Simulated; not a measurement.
# Simulated STM of 1T-SiSSe, 3 layers, AA, part 3 of 3

Wanted: filled- and empty-state images of 1T-SiSSe, 3 layers, AA.

Plane-wave DFT, PBE-D4, built-in PAW (the session's first sound run).

So far. Step 2 (Relaxing the slab): The lattice constant a goes from 3.405 to 3.372 Å.

**3. Images and spectra (continued)**

Level of this step: plane-wave DFT, PBE-D4, built-in PAW; Tersoff-Hamann images.

Band density in the ca plane at fractional y = 0.000, with atoms of Si within 0.2 Å of it.

Ten even steps from '0' (0.00 Å⁻³) to '9' (0.17 Å⁻³), each cell a mean:
```
00000000000000000000123211110000000012321111
00000000000000000112344322221100001234542232
00000000000000000235665312343210013567642234
00000000000000001357885212455421125798631245
00000000000000001368985212456421125899631246
00000000000000001246775312344321124688632235
00000000000000000123455322332110012345542233
00000000000000000011234312211000001123431122
00000000000000000000012101110000000001210111
```
Columns run along c (16.0 Å, from fractional 0.04 to 0.55 of the cell), rows up along a (3.4 Å). Atoms in or near the plane, at fractional coordinates: Si at (0.32, 0.00), Si at (0.50, 0.00).

Over the biases and setpoints the corrugation runs from 0.22 to 0.60 Å.

**4. The same run with other settings**

A run with a changed input: it repeats the earlier run that gave the images with kpoints.mp_grid.grid from [24, 24, 1] to [5, 5, 1]; its output block differs too.

Input file input.yaml:

```yaml
crystal:
  lattice:
    - [3.3718474823, 0.0, 0.0]
    - [-1.6859237412, 2.9201055774, 0.0]
    - [0.0, 0.0, 31.5467831173]
  atoms:
    - { symbol: Se, position: [0.6666666667, 0.3333333333, 0.2694411018] }
    - { symbol: Si, position: [0.0, 0.0, 0.3155800501] }
    - { symbol: S, position: [0.3333333333, 0.6666666667, 0.3568275256] }
    - { symbol: Se, position: [0.6666666667, 0.3333333333, 0.4562688031] }
    - { symbol: Si, position: [0.0, 0.0, 0.5023631678] }
    - { symbol: S, position: [0.3333333333, 0.6666666667, 0.5436465219] }
    - { symbol: Se, position: [0.6666666667, 0.3333333333, 0.6430877712] }
    - { symbol: Si, position: [0.0, 0.0, 0.6892389993] }
    - { symbol: S, position: [0.3333333333, 0.6666666667, 0.7305588982] }
kpoints:
  mp_grid: { grid: [5, 5, 1] }
hamiltonian:
  xc: pbe
  dispersion: d4
scf:
  occupations: { method: fermi_dirac, width: 0.05 }
  convergence: { dr2_threshold: 1.0e-09 }
  n_extra_bands: 16
efield:
  axis: 3
  dipole_correction: true
  ramp_position: 0.97
  ramp_width: 0.06
output:
  band_densities: [{ e_range: [-1.5, 0] }, { e_range: [0, 1.5] }]
  write_potential: true
  write_density: true
  volumetric_format: npy
```

The run is started by

```sh
$ dft run input.yaml --threads 2 --pin off --max-ram 3072MiB --backend cpu --events-out ev --progress --plain --runs-dir out
```

Numbers of over 12 decimals in the logs are rounded to 6 here.

Log:

```text
[...]
Crystal: 9 atoms, lattice volume = 310.614 Å³
Basis set: ecut = 420 eV, 6141 PW (Γ)
Bands: 55, of which v1, the nominal top of the filled ones, is band 39 counted from 1 (38 counted from 0)
Symmetry: 6 space group operations
[...]
k-points: 5 of 25 (time reversal used)
[...]
SCF iter   1: F=—  HF=-21027.532619 eV  |F-HF|=—  |Δ(HF+E_count)|=         —  Δρ=2.31e-3  dr2=6.55e-2  ethr=1.77e-3  p=-0.056 e·Å  D=-3.28e-2 V/Å  ΔV_dip=1.04 eV  dr2_dipole=1.55e-2  V_vac-E_F(+/−)=5.74/4.71 eV  ⟨swp⟩=8.6  Hψ=1431  notcnv=0  defer=12
[...]
SCF iter  12: F=-21027.523042 eV  HF=-21027.523042 eV  |F-HF|=3.27e-11  |Δ(HF+E_count)|=  9.06e-10  Δρ=1.53e-7  dr2=1.83e-10  ethr=1.28e-12  p=-0.042 e·Å  D=-2.46e-2 V/Å  ΔV_dip=0.78 eV  dr2_dipole=6.59e-13  V_vac-E_F(+/−)=5.69/4.91 eV  ⟨swp⟩=15.6  Hψ=1241  notcnv=0
SCF 1 converged in 12 iterations: F = -21027.523042 eV  dr2 = 1.83e-10
[...]
SCF converged after 12 iterations
Free energy (F): -21027.523042 eV
[...]
Internal energy: -21027.521772 eV  (E = F + TS)
E sigma→0 (E₀):  -21027.522407 eV
Entropy (-TS):   -0.001271 eV (-0.141 meV/atom)
Fermi energy:    2.239902 eV
Dipole field:    D = -0.024618 V/Å  (p = -0.042258 e·Å, saw-weighted, corrected)
Work function:   Φ+ = 5.6860 eV   Φ− = 4.9094 eV
[...]
--- Band table (eV; the first three rows and the last of 5) ---
  k-point 0: bands = [... 35 lower, 1.7753, 1.7753, 2.0069, 2.0069, 4.3249, 4.7017, 4.9965, 5.5663, ... 12 higher]
  k-point 1: bands = [... 35 lower, 1.1408, 1.4398, 1.6517, 1.8938, 4.1694, 4.4202, 4.6924, 6.2771, ... 12 higher]
  k-point 2: bands = [... 35 lower, 0.7269, 0.8796, 1.1018, 1.3523, 2.5143, 2.7729, 2.9974, 5.9481, ... 12 higher]
  k-point 4: bands = [... 35 lower, 0.2292, 0.4358, 0.6053, 0.8711, 3.6896, 3.9543, 4.2334, 6.8375, ... 12 higher]
--- Band densities, each state counted as filled ---
  window                                       electrons  max residual (eV)  cut levels
  e_range: [-1.5, 0]                            5.520000             3.8e-6           0
  e_range: [0, 1.5]                             1.920000             3.6e-4           0
```

Elapsed: 7.2 s, on 2 threads of Arm Neoverse V2, shared host; peak memory 0.53 GiB; 14 s of CPU time.

```
                                      quantity  this run  earlier run  difference
                 dipole along the normal (e·Å)  -0.04226     -0.04035     -0.0019
                decay constant at -1.5 V (Å⁻¹)     1.426        1.435     -0.0089
corrugation at -1.5 V, setpoint from 3.5 Å (Å)    0.2829       0.2789      0.0041
                decay constant at +1.5 V (Å⁻¹)     1.464        1.458      0.0059
corrugation at +1.5 V, setpoint from 3.5 Å (Å)    0.7055       0.5442        0.16
```

What moves beyond 0.01 in its unit (for the dipole 0.5 % and 5e-5 e·Å, for corrugations under 0.1 Å a tenth of their size): corrugation at +1.5 V, setpoint from 3.5 Å (+0.161 Å) and dipole along the normal (-0.00191 e·Å).

The change shows in the results, which are not taken further.

**5. A changed input**

Another changed input: it repeats the earlier run that gave the images with efield.dipole_correction from true to false and efield.amplitude to 0.05; its output block differs too.

input.yaml: that of step 4 with these lines changed.

```diff
@@ -16,3 +16,3 @@
 kpoints:
-  mp_grid: { grid: [5, 5, 1] }
+  mp_grid: { grid: [24, 24, 1] }
 hamiltonian:
@@ -26,5 +26,6 @@
   axis: 3
-  dipole_correction: true
+  dipole_correction: false
   ramp_position: 0.97
   ramp_width: 0.06
+  amplitude: 0.05
 output:
```

Log:

```text
[...]
Crystal: 9 atoms, lattice volume = 310.614 Å³
Basis set: ecut = 420 eV, 6141 PW (Γ)
Bands: 55, of which v1, the nominal top of the filled ones, is band 39 counted from 1 (38 counted from 0)
Symmetry: 6 space group operations
[...]
k-points: 61 of 576 (time reversal used)
[...]
SCF iter   1: F=—  HF=-21027.692359 eV  |F-HF|=—  |Δ(HF+E_count)|=         —  Δρ=2.21e-3  dr2=1.24e-1  ethr=1.77e-3  p=-0.056 e·Å  V_vac-E_F(+/−)=6.03/4.50 eV  ⟨swp⟩=9.2  Hψ=17872  notcnv=0  defer=182
[...]
SCF iter  13: F=-21027.677989 eV  HF=-21027.677989 eV  |F-HF|=6.08e-10  |Δ(HF+E_count)|=   1.27e-9  Δρ=2.79e-7  dr2=8.39e-10  ethr=1.28e-12  p=0.005 e·Å  V_vac-E_F(+/−)=6.08/4.64 eV  ⟨swp⟩=13.0  Hψ=15706  notcnv=0
SCF 1 converged in 13 iterations: F = -21027.677989 eV  dr2 = 8.39e-10
[...]
SCF converged after 13 iterations
Free energy (F): -21027.677989 eV
[...]
Internal energy: -21027.676195 eV  (E = F + TS)
E sigma→0 (E₀):  -21027.677092 eV
Entropy (-TS):   -0.001794 eV (-0.199 meV/atom)
Fermi energy:    2.171320 eV
Dipole field:    D = 0.002758 V/Å  (p = 0.004734 e·Å, saw-weighted)
Work function:   not extracted (applied field tilts the vacuum); planar V_es + V_field profile in the machine report
[...]
--- Band table (eV; the first three rows and the last of 61) ---
  k-point 0: bands = [... 35 lower, 1.7552, 1.7552, 1.9917, 1.9917, 4.3055, 4.6913, 4.9938, 5.5392, ... 12 higher]
  k-point 1: bands = [... 35 lower, 1.5930, 1.7693, 1.8306, 2.0070, 4.4591, 4.8220, 5.1058, 5.6942, ... 12 higher]
  k-point 2: bands = [... 35 lower, 1.4352, 1.5769, 1.7873, 2.0276, 4.7527, 5.0417, 5.2888, 5.8276, ... 12 higher]
  k-point 60: bands = [... 35 lower, 0.2018, 0.4138, 0.6437, 0.8208, 3.5838, 4.0436, 4.5390, 6.8673, ... 12 higher]
--- Band densities, each state counted as filled ---
  window                                       electrons  max residual (eV)  cut levels
  e_range: [-1.5, 0]                            6.444444             4.0e-6           0
  e_range: [0, 1.5]                             1.954861             2.9e-4           0
```

Wall time 90 s (2 threads); peak memory 1.3 GiB; 3 min of CPU time.

```csv
quantity,this run,earlier run,difference
dipole along the normal (e·Å),0.004734,-0.04035,0.045
decay constant at -1.5 V (Å⁻¹),1.455,1.435,0.020
"corrugation at -1.5 V, setpoint from 3.5 Å (Å)",0.2795,0.2789,6.4e-4
decay constant at +1.5 V (Å⁻¹),1.476,1.458,0.018
"corrugation at +1.5 V, setpoint from 3.5 Å (Å)",0.5372,0.5442,-0.0070
```

The applied field differs between the two, so the dipoles differ in any case.

With the dipole correction off, the periodic images add a field of their own to the typed one.

Besides the dipole, what moves beyond 0.01 in its unit (for the dipole 0.5 % and 5e-5 e·Å, for corrugations under 0.1 Å a tenth of their size): decay constant at -1.5 V (+0.0201 Å⁻¹) and decay constant at +1.5 V (+0.0182 Å⁻¹).

These numbers are not those of the isolated slab.

**6. Summary of results**

```
filled states, sample bias -1 V, setpoint the mean density at 3.5 Å   : corrugation 0.22 Å, highest over S
filled states, sample bias -1.5 V, setpoint the mean density at 3.5 Å : corrugation 0.28 Å, highest over S
filled states, sample bias -2.5 V, setpoint the mean density at 3.5 Å : corrugation 0.25 Å, highest over S
empty states, sample bias +1 V, setpoint the mean density at 3.5 Å    : corrugation 0.60 Å, highest 1.9 Å off the nearest upper atom (S)
empty states, sample bias +1.5 V, setpoint the mean density at 3.5 Å  : corrugation 0.54 Å, highest 1.9 Å off the nearest upper atom (S)
empty states, sample bias +2.5 V, setpoint the mean density at 3.5 Å  : corrugation 0.50 Å, highest 1.9 Å off the nearest upper atom (S)
```

The bright spots lie over S in the filled states and over a site between the upper atoms in the empty states, with corrugations from 0.22 to 0.60 Å. Atoms moved by up to 1.3 Å in the relaxation, so the end structure is to be read from its coordinates and not from the name. Between 3 and 5 Å the density falls as exp(−2κz) with κ from 1.37 to 1.50 Å⁻¹, so the current drops by a factor of 16 to 20 per ångström. Biases count from the Fermi level of the run, which lies in the gap, so windows that don't reach a band edge give no image. The Tersoff-Hamann model takes an s-wave tip and leaves out forces between tip and sample. Spin-orbit coupling is left out.

[Logs are printed without paths, hosts, clocks, repeated set-up lines and the standing remarks that a program may print on its own settings, such as how far it seeks lower states.]

[Hosts, paths, dates, database ids (printed as entryN), source tags and the programs' standing remarks are cut or masked in the printed files.]
